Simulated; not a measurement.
# Scatterers in a linear C chain, part 2 of 4

Which defect blocks the current most, and in which spin?

DFT RPBE, plane waves, PAW; relaxation of a chain's period (the session's first sound run).

So far. Step 2 (Relaxing the period): The cell's length comes to 1.287 Å with no moment. Step 3 (The wire at its relaxed period): At the computed energy nearest the Fermi level there are 2 channels a spin, and the thermal average gives 2.00 G₀.

## 4. Relaxation of the scattering region, 18 atoms, defect HH set into the chain

This step: DFT RPBE, plane waves, PAW; relaxation of a junction in a chain, ends held.

System of this step: linear C chain, HH set into the chain. The cell holds 18 atoms: 16 C and 2 H. Its edges and angles: a = 7.500 Å, b = 7.500 Å, c = 22.057 Å, α = 90.0°, β = 90.0°, γ = 90.0°. Regions: held atoms, 7 atoms (7 C); free atoms, 11 atoms (9 C and 2 H). Vacuum lies along a and b. The structure's axis is c.

11 atoms at the defect are free to relax, while 7 stay where the perfect chain has them, so that the ends still repeat as a lead.

input.yaml

```yaml
crystal:
  lattice:
    - [7.5, 0.0, 0.0]
    - [0.0, 7.5, 0.0]
    - [0.0, 0.0, 22.0570434934]
  atoms:
    - { symbol: C, position: [0.5, 0.5, 0.0] }
    - { symbol: C, position: [0.5, 0.5, 0.058336364] }
    - { symbol: C, position: [0.5, 0.5, 0.116672728] }
    - { symbol: C, position: [0.5, 0.5, 0.175009092] }
    - { symbol: C, position: [0.5, 0.5, 0.233345456] }
    - { symbol: C, position: [0.5, 0.5, 0.29168182] }
    - { symbol: C, position: [0.5, 0.5, 0.350018184] }
    - { symbol: C, position: [0.5, 0.5, 0.408354548] }
    - { symbol: C, position: [0.5, 0.5, 0.466690912] }
    - { symbol: C, position: [0.5, 0.5, 0.591645452] }
    - { symbol: C, position: [0.5, 0.5, 0.649981816] }
    - { symbol: C, position: [0.5, 0.5, 0.70831818] }
    - { symbol: C, position: [0.5, 0.5, 0.766654544] }
    - { symbol: C, position: [0.5, 0.5, 0.824990908] }
    - { symbol: C, position: [0.5, 0.5, 0.883327272] }
    - { symbol: C, position: [0.5, 0.5, 0.941663636] }
    - { symbol: H, position: [0.5, 0.5, 0.512775964] }
    - { symbol: H, position: [0.5, 0.5, 0.551312407] }
kpoints:
  mp_grid: { grid: [1, 1, 3] }
scf:
  occupations: { method: fermi_dirac, width: 0.05 }
hamiltonian:
  xc: rpbe
relax:
  constraints: [{ sites: [0, 1, 2, 3, 13, 14, 15] }]
  f_tol: 0.03
  max_steps: 40
```

Run with:

```bash
> dft run input.yaml --threads 4 --pin off --max-ram 8192MiB --backend cpu --events-out ev --progress --plain --runs-dir out
```

Numbers of over 12 decimals in the logs are rounded to 6 here.

The log of the run:

```text
[...]
Crystal: 18 atoms, lattice volume = 1240.709 Å³
Basis set: ecut = 420 eV, 24257 PW (Γ), exchange–correlation on 108×108×300 points (8 copies of the dense FFT grid, shifted against one another)
Bands: 51, of which v1, the nominal top of the filled ones, is band 33 counted from 1 (32 counted from 0)
Symmetry: 8 space group operations
[...]
k-points: 2 of 3 (time reversal used)
[...]
SCF iter   1: F=—  HF=-4049.444512 eV  |F-HF|=—  |Δ(HF+E_count)|=         —  Δρ=4.52e-3  dr2=3.97e-1  ethr=1.77e-3  ⟨swp⟩=12.5  Hψ=694  notcnv=0  defer=9
[...]
SCF iter   9: F=-4049.365269 eV  HF=-4049.365271 eV  |F-HF|=1.64e-6  |Δ(HF+E_count)|=   4.74e-5  Δρ=2.39e-5  dr2=7.60e-6  ethr=3.41e-8  ⟨swp⟩=4.0  Hψ=308  notcnv=0
SCF 1 converged in 9 iterations: F = -4049.365269 eV  dr2 = 7.60e-6
[...]
relax step   1: F+E_penalty+E_count = -4049.36526918 eV  Δ(F+E_penalty+E_count) = +0.000e0 eV  max|allowed force component| = 1.695e1 eV/Å  Δτ_max = 0.0000 Å  (9 SCF iters, dr2 threshold 2.25e-5 eV, accepted)
[...]
SCF iter   9: F=-4051.383743 eV  HF=-4051.383748 eV  |F-HF|=4.17e-6  |Δ(HF+E_count)|=   2.44e-5  Δρ=4.32e-5  dr2=2.13e-5  ethr=1.52e-7  ⟨swp⟩=3.0  Hψ=325  notcnv=0
SCF 2 converged in 9 iterations: F = -4051.383743 eV  dr2 = 2.13e-5
[...]
relax step   2: F+E_penalty+E_count = -4051.38374346 eV  Δ(F+E_penalty+E_count) = -2.018e0 eV  max|allowed force component| = 1.850e0 eV/Å  Δτ_max = 0.1740 Å  (9 SCF iters, dr2 threshold 1.00e-4 eV, accepted)
SCF iter   1: F=—  HF=-4051.469479 eV  |F-HF|=—  |Δ(HF+E_count)|=         —  Δρ=3.39e-3  dr2=1.31e-1  ethr=7.68e-4  ⟨swp⟩=3.5  Hψ=222  notcnv=0  defer=19
[...]
SCF iter   7: F=-4051.422280 eV  HF=-4051.422284 eV  |F-HF|=3.89e-6  |Δ(HF+E_count)|=   6.44e-5  Δρ=6.63e-5  dr2=2.79e-5  ethr=1.52e-7  ⟨swp⟩=3.0  Hψ=315  notcnv=0
SCF 3 converged in 7 iterations: F = -4051.422280 eV  dr2 = 2.79e-5
[...]
relax step   3: F+E_penalty+E_count = -4051.42227963 eV  Δ(F+E_penalty+E_count) = -3.854e-2 eV  max|allowed force component| = 1.758e0 eV/Å  Δτ_max = 0.0309 Å  (7 SCF iters, dr2 threshold 1.00e-4 eV, accepted)
[...]
relax step   4: F+E_penalty+E_count = -4051.46518795 eV  Δ(F+E_penalty+E_count) = -4.291e-2 eV  max|allowed force component| = 3.707e-1 eV/Å  Δτ_max = 0.0235 Å  (7 SCF iters, dr2 threshold 1.00e-4 eV, accepted)
[...]
relax step   5: F+E_penalty+E_count = -4051.46603083 eV  Δ(F+E_penalty+E_count) = -8.429e-4 eV  max|allowed force component| = 4.388e-2 eV/Å  Δτ_max = 0.0040 Å  (7 SCF iters, dr2 threshold 8.59e-6 eV, accepted)
SCF iter   1: F=—  HF=-4051.466375 eV  |F-HF|=—  |Δ(HF+E_count)|=         —  Δρ=3.87e-5  dr2=1.74e-5  ethr=4.95e-7  ⟨swp⟩=2.0  Hψ=151  notcnv=0  defer=19
[...]
SCF iter   6: F=-4051.466056 eV  HF=-4051.466056 eV  |F-HF|=1.33e-8  |Δ(HF+E_count)|=   9.31e-8  Δρ=2.48e-6  dr2=4.24e-8  ethr=1.52e-10  ⟨swp⟩=4.0  Hψ=328  notcnv=0
SCF 6 converged in 6 iterations: F = -4051.466056 eV  dr2 = 4.24e-8
relax step   6: F+E_penalty+E_count = -4051.46605587 eV  Δ(F+E_penalty+E_count) = -2.504e-5 eV  max|allowed force component| = 7.649e-3 eV/Å  Δτ_max = 0.0010 Å  (6 SCF iters, accepted)
SCF converged after 6 iterations
Free energy (F): -4051.466056 eV
[...]
Internal energy: -4051.466049 eV  (E = F + TS)
E sigma→0 (E₀):  -4051.466052 eV
Entropy (-TS):   -0.000007 eV (-0.000 meV/atom)
Fermi energy:    -3.640984 eV
[...]
--- Forces (eV/Å), atoms counted from 1 ---
  atom   1  C     -0.00000000     0.00000000    -2.89793099
  atom   2  C      0.00000000     0.00000000     3.05073155
  atom   3  C      0.00000000     0.00000000    -3.54891463
  atom   4  C      0.00000000     0.00000000    -0.99062897
  atom   5  C      0.00000000     0.00000000     0.00000143
  atom   6  C      0.00000000     0.00000000    -0.00244347
  atom   7  C     -0.00000000     0.00000000     0.00359141
  atom   8  C      0.00000000     0.00000000     0.00274355
  atom   9  C      0.00000000     0.00000000     0.00325522
  atom  10  C      0.00000000     0.00000000    -0.00603000
  atom  11  C      0.00000000     0.00000000     0.00034070
  atom  12  C      0.00000000     0.00000000     0.00198255
  atom  13  C      0.00000000     0.00000000    -0.00103024
  atom  14  C      0.00000000     0.00000000     4.66280930
  atom  15  C      0.00000000     0.00000000    -3.23408315
  atom  16  C      0.00000000     0.00000000     2.95793699
  atom  17  H     -0.00000000     0.00000000    -0.00764857
  atom  18  H     -0.00000000     0.00000000     0.00533431
  max |Σ_I F_I| component: 1.70e-5 eV/Å
--- Relaxed structure (6 steps of the walk, 6 accepted, 0 SCFs on fresh bases) ---
  F+E_penalty+E_count = -4051.46605587 eV   max|allowed force component| = 7.649e-3 eV/Å
  atoms:
    - { symbol: C, position: [0.5, 0.5, 0.0] }
    - { symbol: C, position: [0.5, 0.5, 0.058336] }
    - { symbol: C, position: [0.5, 0.5, 0.116673] }
    - { symbol: C, position: [0.5, 0.5, 0.175009092] }
    - { symbol: C, position: [0.5, 0.5, 0.230601] }
    - { symbol: C, position: [0.5, 0.5, 0.288777] }
    - { symbol: C, position: [0.5, 0.5, 0.344001] }
    - { symbol: C, position: [0.5, 0.5, 0.402874] }
    - { symbol: C, position: [0.5, 0.5, 0.457336] }
    - { symbol: C, position: [0.5, 0.5, 0.598436] }
    - { symbol: C, position: [0.5, 0.5, 0.652937] }
    - { symbol: C, position: [0.5, 0.5, 0.711727] }
    - { symbol: C, position: [0.5, 0.5, 0.767083] }
    - { symbol: C, position: [0.5, 0.5, 0.824991] }
    - { symbol: C, position: [0.5, 0.5, 0.883327272] }
    - { symbol: C, position: [0.5, 0.5, 0.941663636] }
    - { symbol: H, position: [0.5, 0.5, 0.503450] }
    - { symbol: H, position: [0.5, 0.5, 0.552325] }
```

Wall time 19 s (4 threads of Arm Neoverse V1, shared host); peak memory 1 GiB; 70 s of CPU time.

Step by step:

```tsv
step	energy less that of the first step (eV)	largest force component (eV/Å)
1	0.0000	16.9507
2	-2.0185	1.8496
3	-2.0570	1.7575
4	-2.0999	0.3707
5	-2.1008	0.0439
6	-2.1008	0.0076
```

The run keeps the 8 symmetry operations that it works with, so distortions that break them were not tested.

The atoms that moved most (Å):

```tsv
atom	dx	dy	dz	length
C9	0.000	0.000	-0.206	0.206
H17	0.000	0.000	-0.206	0.206
C10	0.000	0.000	0.150	0.150
C7	0.000	0.000	-0.133	0.133
C8	0.000	0.000	-0.121	0.121
C12	0.000	0.000	0.075	0.075
C11	0.000	0.000	0.065	0.065
C6	0.000	0.000	-0.064	0.064
```

The largest force component on a free atom ends at 0.008 eV/Å, under the limit of 0.03. The first H ends nearest to C at 1.02 Å.

## 5. Transmission, 18 atoms, defect HH set into the chain

This step: DFT RPBE, plane waves, PAW; transmission of a junction in a chain.

The cell is now read as a scatterer between two semi-infinite leads, named by two sites one period apart. The scattering states in its self-consistent potential are matched to the leads' states at each energy. One point across is taken, as for a wire in vacuum.

input.yaml

```yaml
crystal:
  lattice:
    - [7.5, 0.0, 0.0]
    - [0.0, 7.5, 0.0]
    - [0.0, 0.0, 22.0570434934]
  atoms:
    - { symbol: C, position: [0.5, 0.5, 0.0] }
    - { symbol: C, position: [0.5, 0.5, 0.058336364] }
    - { symbol: C, position: [0.5, 0.5, 0.116672728] }
    - { symbol: C, position: [0.5, 0.5, 0.175009092] }
    - { symbol: C, position: [0.5, 0.5, 0.2306014756] }
    - { symbol: C, position: [0.5, 0.5, 0.2887771001] }
    - { symbol: C, position: [0.5, 0.5, 0.3440014754] }
    - { symbol: C, position: [0.5, 0.5, 0.4028740353] }
    - { symbol: C, position: [0.5, 0.5, 0.4573356246] }
    - { symbol: C, position: [0.5, 0.5, 0.5984360728] }
    - { symbol: C, position: [0.5, 0.5, 0.6529373757] }
    - { symbol: C, position: [0.5, 0.5, 0.7117266239] }
    - { symbol: C, position: [0.5, 0.5, 0.7670830037] }
    - { symbol: C, position: [0.5, 0.5, 0.824990908] }
    - { symbol: C, position: [0.5, 0.5, 0.883327272] }
    - { symbol: C, position: [0.5, 0.5, 0.941663636] }
    - { symbol: H, position: [0.5, 0.5, 0.5034501959] }
    - { symbol: H, position: [0.5, 0.5, 0.5523246228] }
kpoints:
  mp_grid: { grid: [1, 1, 6] }
scf:
  occupations: { method: fermi_dirac, width: 0.05 }
hamiltonian:
  xc: rpbe
output:
  transmission:
    e_range: [-2, 2]
    de: 0.035
    kmesh: [1, 1]
    reduced_basis: true
    leads: [[15, 0]]
  dos: { projected: true, e_range: [-4, 3] }
  write_potential: true
  write_density: true
  volumetric_format: npy
  elf: true
```

The log of the run:

```text
[...]
Crystal: 18 atoms, lattice volume = 1240.709 Å³
Basis set: ecut = 420 eV, 24257 PW (Γ)
Bands: 51, of which v1, the nominal top of the filled ones, is band 33 counted from 1 (32 counted from 0)
Symmetry: 8 space group operations
[...]
k-points: 4 of 6 (time reversal used)
[...]
SCF iter   1: F=—  HF=-4051.547750 eV  |F-HF|=—  |Δ(HF+E_count)|=         —  Δρ=4.19e-3  dr2=2.52e-1  ethr=1.77e-3  ⟨swp⟩=13.2  Hψ=1452  notcnv=0  defer=20
[...]
SCF iter  12: F=-4051.465782 eV  HF=-4051.465782 eV  |F-HF|=3.54e-8  |Δ(HF+E_count)|=   2.29e-7  Δρ=1.45e-6  dr2=3.51e-8  ethr=1.52e-10  ⟨swp⟩=24.2  Hψ=1240  notcnv=0
SCF 1 converged in 12 iterations: F = -4051.465782 eV  dr2 = 3.51e-8
[...]
transmission: 28 of 168 steps passed
transmission: 56 of 168 steps passed
[...]
transmission: 168 of 168 steps passed
WARN: The output density's exchange-correlation potential varies sharply where the density is thin. Do not read a vacuum level from v_tot or v_xc, or from such a field of the output density. On a cell that repeats whose density bears no net charge and no dipole along the vacuum's axis use v_es (v_loc + v_h of the components); under efield.dipole_correction with no amplitude use v_es + v_field, which holds any externa [...]
SCF converged after 12 iterations
Free energy (F): -4051.465782 eV
[...]
Internal energy: -4051.465775 eV  (E = F + TS)
E sigma→0 (E₀):  -4051.465779 eV
Entropy (-TS):   -0.000007 eV (-0.000 meV/atom)
Fermi energy:    -3.640110 eV
[...]
--- Band table (eV) ---
  k-point 0: bands = [... 29 lower, -5.5424, -5.5424, -4.2861, -4.2861, -3.0042, -3.0042, -1.3622, -1.3622, ... 14 higher]
  k-point 1: bands = [... 29 lower, -5.5240, -5.5240, -4.3082, -4.3082, -2.9731, -2.9731, -1.4229, -1.4229, ... 14 higher]
  k-point 2: bands = [... 29 lower, -5.4873, -5.4873, -4.3519, -4.3519, -2.9093, -2.9093, -1.5339, -1.5339, ... 14 higher]
  k-point 3: bands = [... 29 lower, -5.4689, -5.4689, -4.3735, -4.3735, -2.8763, -2.8763, -1.5865, -1.5865, ... 14 higher]
--- Transmission ---
  basis      : 497 plane waves across, 28 finite elements along
  points     : 1, standing for a mesh of 1 x 1
[...]
crystal 0  : C1, at the sites [15, 0], period 1.2867 Å, over 10.29 Å; its Hamiltonian steps by up to 5.8 meV
[...]
filled         : 38.7 meV under the level at which it is neutral
    channels       : 2.000000e0 a spin
[...]
junction   : crystal 0 to crystal 0, -0.11 to 20.66 Å
    transmission   : 2.667059e-2 a spin
    error estimate : 4.721592e-6 a spin from the reduction of the transverse basis, at the most 1.182672e-5 at 1.955000 eV
    conductance    : 3.6816e12 S/m² at 300 K (3.6825e12 on every other energy)
    error estimate : 0.0 % from the energy spacing and 0.0 % from band edges of the leads and from resonances (wavevectors taken as independent; lower de), 0.0 % from the reduction of the transverse basis, 0.4 % from the steps of its leads' Hamiltonians or their offsets (lay more layers), 1.3 % from the distance to neutral
    resistance     : 2.6799e-1 Ω µm² beyond half of each lead's own
```

Run time: 27 s. Hardware: 4 threads; peak memory 1.3 GiB; 86 s of CPU time.

Numbers from this step:

- transmission at the energy nearest the Fermi level, one spin: 0.02667
- step of the lead's Hamiltonian: 5.8 meV
- conductance of the junction: 0.02673 G₀

The transmission, one spin by energy, zero at the Fermi level:

energy (eV), transmission, one spin and a bar from the least value:
```
   -2.000      0.026 ##
   -1.895      0.026 ##
   -1.790      0.025 #
   -1.685      0.024 #
   -1.615      0.023 #
   -1.510      0.023 
   -1.405      0.022 
   -1.300      0.022 
   -1.195      0.022 
   -1.090      0.022 
   -0.985      0.022 
   -0.915      0.022 
   -0.810      0.022 
   -0.705      0.022 
   -0.600      0.023 
   -0.495      0.023 #
   -0.390      0.024 #
   -0.285      0.024 #
   -0.215      0.025 #
   -0.110      0.026 ##
   -0.005      0.027 ##
    0.100      0.028 ##
    0.205      0.029 ###
    0.310      0.030 ###
    0.415      0.032 ####
    0.485      0.033 ####
    0.590      0.035 #####
    0.695      0.037 ######
    0.800      0.039 #######
    0.905      0.042 ########
    1.010      0.045 #########
    1.115      0.049 ###########
    1.185      0.051 ############
    1.290      0.056 ##############
    1.395      0.061 ################
    1.500      0.067 ##################
    1.605      0.074 #####################
    1.710      0.081 ########################
    1.815      0.090 ###########################
    1.885      0.096 ##############################
```

The open channels of the lead, one spin stays at 2 for energy from -2 to 1.99 eV.

Projected DOS an atom over height of the atomic layer and energy from the Fermi level.  broadened by a Gaussian of 0.15 eV, since few k-points sample the long cell.

Values in states/eV, 12 rows by 16 columns, each cell a mean:
```
0.01 0.01 0.01 0.01 0.01 0.01 0.00 0.01 0.00 0.00 0.01 0.01 0.01 0.01 0.01 0.01
0.43 0.41 0.48 0.39 0.34 0.45 0.16 0.52 0.00 0.15 0.45 0.34 0.38 0.52 0.35 0.52
0.12 0.12 0.14 0.11 0.10 0.13 0.05 0.15 0.00 0.04 0.13 0.10 0.11 0.15 0.10 0.15
0.01 0.01 0.01 0.01 0.00 0.01 0.00 0.01 0.00 0.00 0.01 0.00 0.01 0.01 0.01 0.01
0.42 0.41 0.47 0.38 0.33 0.44 0.16 0.50 0.00 0.14 0.44 0.33 0.36 0.51 0.35 0.50
0.14 0.14 0.16 0.13 0.11 0.15 0.05 0.17 0.00 0.05 0.15 0.11 0.12 0.17 0.12 0.17
0.11 0.10 0.07 0.10 0.08 0.11 0.06 0.16 0.00 0.03 0.11 0.06 0.10 0.05 0.13 0.04
0.52 0.46 0.32 0.48 0.41 0.54 0.31 0.76 0.00 0.15 0.51 0.28 0.47 0.22 0.65 0.19
0.06 0.10 0.15 0.06 0.14 0.08 0.11 0.19 0.00 0.04 0.18 0.09 0.12 0.11 0.06 0.18
0.19 0.35 0.56 0.19 0.51 0.27 0.42 0.68 0.00 0.16 0.66 0.32 0.43 0.43 0.19 0.72
0.35 0.32 0.08 0.24 0.23 0.06 0.29 0.29 0.00 0.08 0.39 0.27 0.10 0.36 0.27 0.05
0.49 0.44 0.10 0.33 0.31 0.08 0.39 0.39 0.00 0.11 0.52 0.37 0.13 0.49 0.37 0.04
```
Columns: height of the atomic layer (Å) from 0 to 20.8 (not evenly spaced); rows upwards: energy from the Fermi level (eV) from -3.98 to 1.47.

Valence density in the ca plane at fractional y = 0.500, with atoms of C and H within 0.2 Å of it. It is the smooth field of the valence electrons, not physical close to the nuclei.

Values in e/Å³, 11 rows by 16 columns, each cell a mean:
```
0.0 0.0 0.0 0.0 0.0 0.0 0.0 0.0 0.0 0.0 0.0 0.0 0.0 0.0 0.0 0.0
0.0 0.0 0.0 0.0 0.0 0.0 0.0 0.0 0.0 0.0 0.0 0.0 0.0 0.0 0.0 0.0
0.0 0.0 0.0 0.0 0.0 0.0 0.0 0.0 0.0 0.0 0.0 0.0 0.0 0.0 0.0 0.0
0.1 0.1 0.1 0.1 0.1 0.1 0.1 0.1 0.0 0.0 0.1 0.1 0.1 0.1 0.1 0.1
1.0 1.1 1.1 1.0 1.1 1.0 1.1 1.1 0.6 0.3 0.9 1.2 1.0 1.1 1.1 1.0
2.0 2.0 2.0 2.0 2.2 2.0 2.0 2.1 1.6 1.0 1.8 2.2 2.0 2.1 2.0 2.0
0.6 0.6 0.6 0.6 0.7 0.6 0.6 0.6 0.3 0.2 0.5 0.7 0.6 0.6 0.6 0.6
0.1 0.1 0.1 0.0 0.1 0.0 0.1 0.1 0.0 0.0 0.0 0.1 0.0 0.1 0.1 0.1
0.0 0.0 0.0 0.0 0.0 0.0 0.0 0.0 0.0 0.0 0.0 0.0 0.0 0.0 0.0 0.0
0.0 0.0 0.0 0.0 0.0 0.0 0.0 0.0 0.0 0.0 0.0 0.0 0.0 0.0 0.0 0.0
0.0 0.0 0.0 0.0 0.0 0.0 0.0 0.0 0.0 0.0 0.0 0.0 0.0 0.0 0.0 0.0
```
Columns run along c (16.0 Å, from fractional 0.12 to 0.84 of the cell), rows up along a (7.5 Å). Atoms in or near the plane, at fractional coordinates: C at (0.18, 0.50), C at (0.23, 0.50), C at (0.29, 0.50), C at (0.34, 0.50), C at (0.40, 0.50), C at (0.46, 0.50), C at (0.60, 0.50), C at (0.65, 0.50), C at (0.71, 0.50), C at (0.77, 0.50), C at (0.82, 0.50), H at (0.50, 0.50), H at (0.55, 0.50).

Electrostatic potential energy in the ca plane at fractional y = 0.500, with atoms of C and H within 0.2 Å of it. With pseudopotentials it is smooth inside the atoms' cores, unlike the true potential.

Ten even steps from '0' (-69 eV) to '9' (1 eV), each cell a mean:
```
99999999999999999999999999999999999999999999
99999999999999999999999999999999999999999999
99999999999999999999999999999999999999999999
99999999999999999999999999999999999999999999
99999999999999999999999999999999999999999999
99999999999999999999999999999999999999999999
99999999999999999999999999999999999999999999
89988988998898899889889999999889889888988988
36634743663464366356437788886356446535644653
02200300220030032002003247232013003201300310
04411521440241144124115568563124115302411530
68877877886787788678778999998678778767877876
99999999999999999999999999999999999999999999
99999999999999999999999999999999999999999999
99999999999999999999999999999999999999999999
99999999999999999999999999999999999999999999
99999999999999999999999999999999999999999999
99999999999999999999999999999999999999999999
99999999999999999999999999999999999999999999
99999999999999999999999999999999999999999999
```
Columns run along c (16.0 Å, from fractional 0.12 to 0.84 of the cell; values clipped at the 3rd and 97th percentile), rows up along a (7.5 Å). Atoms in or near the plane, at fractional coordinates: C at (0.18, 0.50), C at (0.23, 0.50), C at (0.29, 0.50), C at (0.34, 0.50), C at (0.40, 0.50), C at (0.46, 0.50), C at (0.60, 0.50), C at (0.65, 0.50), C at (0.71, 0.50), C at (0.77, 0.50), C at (0.82, 0.50), H at (0.50, 0.50), H at (0.55, 0.50).

ELF in the ca plane at fractional y = 0.500, with atoms of C and H within 0.2 Å of it. It is the smooth field of the valence electrons, not physical close to the nuclei.

Values in units of 1e-1, 11 rows by 16 columns, each cell a mean:
```
0.0 0.0 0.0 0.0 0.0 0.0 0.0 0.0 0.0 0.0 0.0 0.0 0.0 0.0 0.0 0.0
0.0 0.1 0.1 0.0 0.1 0.0 0.1 0.3 0.1 0.0 0.2 0.2 0.0 0.1 0.0 0.0
0.6 0.8 0.8 0.5 1.1 0.5 0.9 1.9 0.6 0.1 1.5 1.6 0.4 0.9 0.7 0.6
3.8 4.3 4.4 3.6 5.0 3.5 4.4 5.5 2.7 1.0 4.6 5.5 3.3 4.6 4.2 3.8
7.0 6.6 6.6 6.9 7.5 6.7 6.6 6.9 7.8 5.2 6.9 7.5 7.0 6.8 6.6 6.8
5.9 4.5 4.5 5.9 6.2 5.6 4.5 4.6 9.5 7.4 5.4 6.0 6.4 4.7 4.5 5.3
6.7 6.8 6.8 6.6 7.5 6.5 6.7 7.2 6.3 3.8 6.8 7.6 6.4 6.9 6.7 6.6
2.5 3.0 3.0 2.3 3.6 2.2 3.1 4.4 1.7 0.5 3.6 4.2 2.0 3.3 2.9 2.5
0.3 0.4 0.4 0.2 0.6 0.2 0.5 1.2 0.3 0.1 1.0 0.9 0.2 0.5 0.4 0.3
0.0 0.0 0.0 0.0 0.0 0.0 0.0 0.1 0.0 0.0 0.1 0.1 0.0 0.0 0.0 0.0
0.0 0.0 0.0 0.0 0.0 0.0 0.0 0.0 0.0 0.0 0.0 0.0 0.0 0.0 0.0 0.0
```
Columns run along c (16.0 Å, from fractional 0.12 to 0.84 of the cell), rows up along a (7.5 Å). Atoms in or near the plane, at fractional coordinates: C at (0.18, 0.50), C at (0.23, 0.50), C at (0.29, 0.50), C at (0.34, 0.50), C at (0.40, 0.50), C at (0.46, 0.50), C at (0.60, 0.50), C at (0.65, 0.50), C at (0.71, 0.50), C at (0.77, 0.50), C at (0.82, 0.50), H at (0.50, 0.50), H at (0.55, 0.50).

By hand: the program gives 3.6816 × 10^12 S/m² over the cell's cross-section of 56.25 Å² = 5.625 × 10^-19 m², so one cell conducts 2.071 × 10^-6 S. Divided by G0 = 2e²/h = 7.748 × 10^-5 S this is 0.0267 G0, a resistance of 483 kΩ.

The conductance is 0.0267 G₀, with 2 channels a spin open in the lead. The lead's Hamiltonian steps by 5.8 meV, which the program lets pass, though it counts in the error estimate.

(Part 2 of 4 ends here.)

[Logs are printed without paths, hosts, clocks, repeated set-up lines and the standing remarks that a program may print on its own settings, such as how far it seeks lower states.]

[Hosts, paths, dates, database ids (printed as entryN), source tags and the programs' standing remarks are cut or masked in the printed files.]
